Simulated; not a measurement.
# A YN/CaO heterostructure: alignment and tunnelling, part 3 of 6

Aim: the band alignment of YN/CaO and what a thin layer of the second crystal passes. The lead is YN rock salt(001) and the layer set into it CaO rock salt(001), on a common net of side 3.415 Å (-1.6 % and +0.0 % against typed lattice constants near PBE's). Layer spacings come from each crystal relaxed along the normal on that net, and the joins take the mean spacing. The first steps treat the bulk crystals alone. r2SCAN has lattice constants of its own, so the true strain differs.

r2SCAN DFT, plane waves, PAW files (the session's first sound run).

So far. Step 5 (The bulk crystal and its band edges, strain -0.0164 …): The searched edges give 0.496 eV, as on the mesh.

## (6) Transmission through the layer, stack YN 8 / CaO 1, barrier thickness 2.43 Å

This step: r2SCAN DFT, plane waves, PAW files; ballistic transmission by layer matching, the first crystal as both leads.

System of this step: YN (8) / CaO (1). The cell holds 18 atoms: 8 N, 8 Y, 1 O and 1 Ca. Cell: a = 3.415 Å, b = 3.415 Å, c = 22.243 Å, α = 85.6°, β = 85.6°, γ = 90.0°. Regions: 0: YN, 16 atoms (8 N and 8 Y); 1: CaO, 2 atoms (1 O and 1 Ca). The structure's axis is c.

The layer is set into the first crystal, whose middle serves as both leads. T(E) is solved over a window about the lead's gap, at the wavevectors (0, 0) and (0.5, 0.5).

Contents of input.yaml:

```yaml
crystal:
  lattice:
    - [3.415, 0.0, 0.0]
    - [0.0, 3.415, 0.0]
    - [1.7075, 1.7075, 22.11144667]
  atoms:
    - { symbol: "N", position: [0.0, 0.0, 0.0] }
    - { symbol: "Y", position: [0.5, 0.5, 0.0] }
    - { symbol: "N", position: [0.444250807, 0.444250807, 0.1114983859] }
    - { symbol: "Y", position: [-0.055749193, -0.055749193, 0.1114983859] }
    - { symbol: "N", position: [-0.1114983859, -0.1114983859, 0.2229967719] }
    - { symbol: "Y", position: [0.3885016141, 0.3885016141, 0.2229967719] }
    - { symbol: "N", position: [0.3327524211, 0.3327524211, 0.3344951578] }
    - { symbol: "Y", position: [-0.1672475789, -0.1672475789, 0.3344951578] }
    - { symbol: "N", position: [-0.2229967719, -0.2229967719, 0.4459935437] }
    - { symbol: "Y", position: [0.2770032281, 0.2770032281, 0.4459935437] }
    - { symbol: "N", position: [0.2212540352, 0.2212540352, 0.5574919296] }
    - { symbol: "Y", position: [-0.2787459648, -0.2787459648, 0.5574919296] }
    - { symbol: "N", position: [-0.3344951578, -0.3344951578, 0.6689903156] }
    - { symbol: "Y", position: [0.1655048422, 0.1655048422, 0.6689903156] }
    - { symbol: "N", position: [0.1097556493, 0.1097556493, 0.7804887015] }
    - { symbol: "Y", position: [-0.3902443507, -0.3902443507, 0.7804887015] }
    - { symbol: O, position: [-0.4451221754, -0.4451221754, 0.8902443507] }
    - { symbol: Ca, position: [0.0548778246, 0.0548778246, 0.8902443507] }
kpoints:
  mp_grid: { grid: [8, 8, 1] }
scf:
  occupations: { method: fermi_dirac, width: 0.02585 }
  max_iter: 120
hamiltonian:
  xc: r2scan
output:
  eigenvalues: true
  transmission:
    leads: [[6, 8]]
    kpoints: [[0.0, 0.0], [0.5, 0.5]]
    e_range: [-1.75, 2.25]
    de: 0.05
  write_potential: true
  write_density: true
  volumetric_format: npy
```

The run is started by

```console
$ dft run input.yaml --threads 4 --pin off --max-ram 10240MiB --backend cpu --events-out ev --progress --plain --runs-dir out
```

Numbers of over 12 decimals in the logs are rounded to 6 here.

Log:

```text
Warning: crystal.symmetry: narrowed to the stabiliser of the k-point mesh — unitary ops 16 → 4; excluded 12 operations that carry a point of the 8×8×1 mesh (shift [0, 0, 0]) off the mesh (the run samples exactly the mesh kpoints.mp_grid names, as under crystal.symmetry.detect: false, and its converged state has the mesh's symmetry, not the crystal's; ε∞, the Born charges and the force constants of a linear response (`dielectric:` by the response, `phonons.method: dfpt`) are averaged over those of the crystal's operations that the state keeps within a tolerance, where `mesh_tensors`, `unaveraged_element` or `gamma_mean_max_change_ev_ang2` stands beside them; [rest of the remark cut]
[...]
Crystal: 18 atoms, lattice volume = 257.869 Å³
Basis set: ecut = 500 eV, 6557 PW (Γ), exchange–correlation on 100×100×720 points (64 copies of the dense FFT grid, shifted against one another)
Bands: 90, of which v1, the nominal top of the filled ones, is band 72 counted from 1 (71 counted from 0)
Symmetry: 4 space group operations
k-points: 21 of 64
[...]
SCF iter   1: F=—  HF=-36381.097208 eV  |F-HF|=—  |Δ(HF+E_count)|=         —  Δρ=1.12e-2  dr2=4.89e-1  dr2_τ=8.09e-1  ethr=1.77e-3  ⟨swp⟩=7.3  Hψ=7548  notcnv=0  defer=59
[...]
SCF iter   9: F=-36381.619565 eV  HF=-36381.619565 eV  |F-HF|=6.26e-10  |Δ(HF+E_count)|=   2.27e-8  Δρ=2.05e-6  dr2=1.07e-8  dr2_τ=1.74e-9  ethr=6.94e-11  ⟨swp⟩=2.2  Hψ=3634  notcnv=0
SCF 1 converged in 9 iterations: F = -36381.619565 eV  dr2 = 1.07e-8
[...]
transmission: 8 of 66 steps passed
transmission: 16 of 66 steps passed
[...]
transmission: 66 of 66 steps passed
SCF converged after 9 iterations
Free energy (F): -36381.619565 eV
[...]
Internal energy: -36381.619565 eV  (E = F + TS)
E sigma→0 (E₀):  -36381.619565 eV
Entropy (-TS):   -0.000000 eV (-0.000 meV/atom)
Fermi energy:    12.101047 eV
[...]
--- Band table (eV; the first three rows and the last of 21) ---
  k-point 0: bands = [... 68 lower, 11.6415, 11.6417, 11.7815, 11.7816, 12.4118, 12.5407, 12.8677, 13.1156, ... 14 higher]
  k-point 1: bands = [... 68 lower, 11.1805, 11.2222, 11.3320, 11.4089, 13.2495, 13.3460, 13.6108, 13.8123, ... 14 higher]
  k-point 2: bands = [... 68 lower, 10.4356, 10.5000, 10.5029, 10.9654, 14.7511, 14.8281, 15.0423, 15.2147, ... 14 higher]
  k-point 20: bands = [... 68 lower, 11.0977, 11.2135, 11.2864, 11.3411, 12.4337, 12.6555, 12.9496, 13.4116, ... 14 higher]
--- Transmission ---
  basis      : 121 plane waves across, 33 finite elements along
  points     : 2, as listed
  energies   : 81 from -1.750000 to 2.250000 eV about the Fermi level, 0.050000 eV apart; the leads are filled to 0.000000 eV, and channels, transmission and decay are at 0.000000 eV
  crystal 0  : N1Y1, at the sites [6, 8], period 2.4654 Å, over 19.72 Å; its Hamiltonian steps by up to 2.3 meV
    offset         : up to 0.0000 Å between an atom of the period and one for which it stands
    channels       : 0.000000e0 a spin
    conductance    : none, the energies end too early or step too widely for 300 K: set another output.transmission.e_range or a lower de, or, where they end at an eighth of basis.ecutwfc, a higher one
    slowest decay  : 0.0773 /Å at (0.5000, 0.5000)
  junction   : crystal 0 to crystal 0, 8.82 to 28.46 Å
    transmission   : 0.000000e0 a spin
[...]
```

Run time: 30 s. Hardware: 4 threads of Arm Neoverse V2, shared host; peak memory 1.7 GiB.

This step gave:

* free energy: -36381.6196 eV
* Fermi energy: 12.10 eV
* potential step in the lower lead: 2.3 meV
* slowest decay in the lead, at its filling level: 0.0773 Å⁻¹

One spin. Table of transmission, mean over the listed wavevectors by energy, zero at the Fermi level:

```
energy (eV)  transmission, mean over the listed wavevectors
     -1.600                                            1.16
     -1.400                                            1.30
     -1.200                                            1.39
     -1.050                                            1.42
     -1.000                                            1.42
     -0.800                                           0.988
     -0.600                                           0.707
     -0.500                                           0.771
     -0.400                                           0.649
     -0.200                                               0
      0.000                                               0
      0.200                                          0.0356
      0.400                                           0.476
      0.600                                           0.626
      0.800                                           0.706
      1.000                                           0.755
      1.200                                           0.787
      1.400                                           0.810
      1.600                                           0.827
      1.800                                           0.840
      2.000                                           0.849
      2.200                                           0.853
```

Lower lead, k parallel (0, 0); values up to 1.5 1/Å, a degenerate pair printed once or twice; energies at which all values exceed this have no row. The Im kz of the slowest decaying states by energy, zero at the Fermi level:

```
energy (eV)  decay 1 (Å⁻¹)  decay 2 (Å⁻¹)  decay 3 (Å⁻¹)  decay 4 (Å⁻¹)
     -1.600          0.199          0.630          0.630          0.765
     -1.400          0.242          0.570          0.570          0.725
     -1.200          0.276          0.494          0.494          0.681
     -1.000          0.303          0.385          0.385          0.634
     -0.800          0.147          0.148          0.326          0.583
     -0.600          0.270          0.271          0.345          0.526
     -0.400          0.362          0.458          0.458          0.462
     -0.200         0.0900          0.168          0.169          0.376
      0.000          0.124          0.261          0.261          0.290
      0.200          0.133          0.147          0.308          0.308
      0.400          0.165          0.336          0.336          0.410
      0.600          0.178          0.353          0.353          0.419
      0.800          0.189          0.362          0.427          0.730
      1.000          0.197          0.365          0.434          0.747
      1.200          0.204          0.364          0.364          0.440
      1.400          0.208          0.359          0.359          0.445
      1.600          0.211          0.350          0.350          0.450
      1.800          0.213          0.338          0.339          0.454
      2.000          0.213          0.323          0.323          0.458
      2.200          0.212          0.304          0.304          0.460
```

Lower lead, k parallel (0, 0). The Re kz of states that move upwards by energy, zero at the Fermi level:

```
energy (eV)  channel 1 (Å⁻¹)  channel 2 (Å⁻¹)  channel 3 (Å⁻¹)  channel 4 = channel 5 (Å⁻¹)
    -1.7500           -0.305                -                -                            -
    -1.5000           -0.263                -                -                            -
    -1.2500           -0.222                -                -                            -
    -1.0000           -0.179                -                -                            -
    -0.7500           -0.600           -0.600           -0.132                        0.896
    -0.5000           -0.282           -0.281          -0.0684                            -
    -0.2500                -                -                -                            -
     0.0000                -                -                -                            -
     0.2500                -                -                -                            -
     0.5000           -0.985                -                -                            -
     0.7500           -0.861                -                -                            -
     1.0000           -0.764                -                -                            -
     1.2500           -0.681                -                -                            -
     1.5000           -0.604                -                -                            -
     1.7500           -0.532                -                -                            -
     2.0000           -0.463                -                -                            -
     2.2500           -0.393                -                -                            -
```

Lower lead, k parallel (0.5, 0.5); values up to 1.5 1/Å, a degenerate pair printed once or twice; energies at which all values exceed this have no row. Table of Im kz of the slowest decaying states by energy, zero at the Fermi level:

```
energy (eV)  decay 1 (Å⁻¹)  decay 2 (Å⁻¹)  decay 3 (Å⁻¹)  decay 4 (Å⁻¹)
    -1.7500         0.0809         0.0821              -              -
    -1.5000          0.502          0.502              -              -
    -1.2500          0.620          0.620              -              -
    -1.0000          0.692          0.692              -              -
    -0.7500         0.0595         0.0595          0.743          0.743
    -0.5000         0.0840         0.0840          0.147          0.147
    -0.2500         0.0976          0.193          0.813          0.813
     0.0000         0.0773         0.0773          0.226          0.838
     0.2500          0.251          0.859          0.859              -
     0.5000          0.270          0.876          0.876              -
     0.7500          0.286          0.286          0.890          0.890
     1.0000          0.299          0.902              -              -
     1.2500          0.310          0.912          0.912              -
     1.5000          0.318          0.921              -              -
     1.7500          0.325          0.325          0.928              -
     2.0000          0.330          0.933              -              -
     2.2500          0.334          0.937           1.48           1.48
```

Lower lead, k parallel (0.5, 0.5). Table of Re kz of states that move upwards by energy, zero at the Fermi level:

```
energy (eV)  channel 1 (Å⁻¹)  channel 2 (Å⁻¹)  channel 3 (Å⁻¹)  channel 4 (Å⁻¹)
    -1.7500           -0.604           -0.327            0.670            0.948
    -1.5000           -0.384           -0.267            0.890             1.01
    -1.2500           -0.260           -0.205             1.01             1.07
    -1.0000           -0.161           -0.132             1.11             1.14
    -0.7500          -0.0596             1.21                -                -
    -0.5000                -                -                -                -
    -0.2500                -                -                -                -
     0.0000                -                -                -                -
     0.2500            -1.23           0.0475                -                -
     0.5000            -1.15            0.119                -                -
     0.7500            -1.10            0.172                -                -
     1.0000            -1.06            0.218                -                -
     1.2500            -1.01            0.260                -                -
     1.5000           -0.974            0.300                -                -
     1.7500           -0.936            0.338                -                -
     2.0000           -0.899            0.375                -                -
     2.2500           -0.864            0.410                -                -
```

At the listed wavevectors the lead's channels close after -0.35 eV and open again at +0.20 eV (grid energies). At +0.40 eV, 0.2 eV over the upper of these grid energies, the mean transmission is 0.48, and at -0.55 eV it is 0.76. In the worse lead the potential repeats within 2.3 meV, which the program lets pass.

(Continued in part 4 of 6.)

[Logs are printed without paths, hosts, clocks, repeated set-up lines and the standing remarks that a program may print on its own settings, such as how far it seeks lower states.]

[Hosts, paths, dates, database ids (printed as entryN), source tags and the programs' standing remarks are cut or masked in the printed files.]
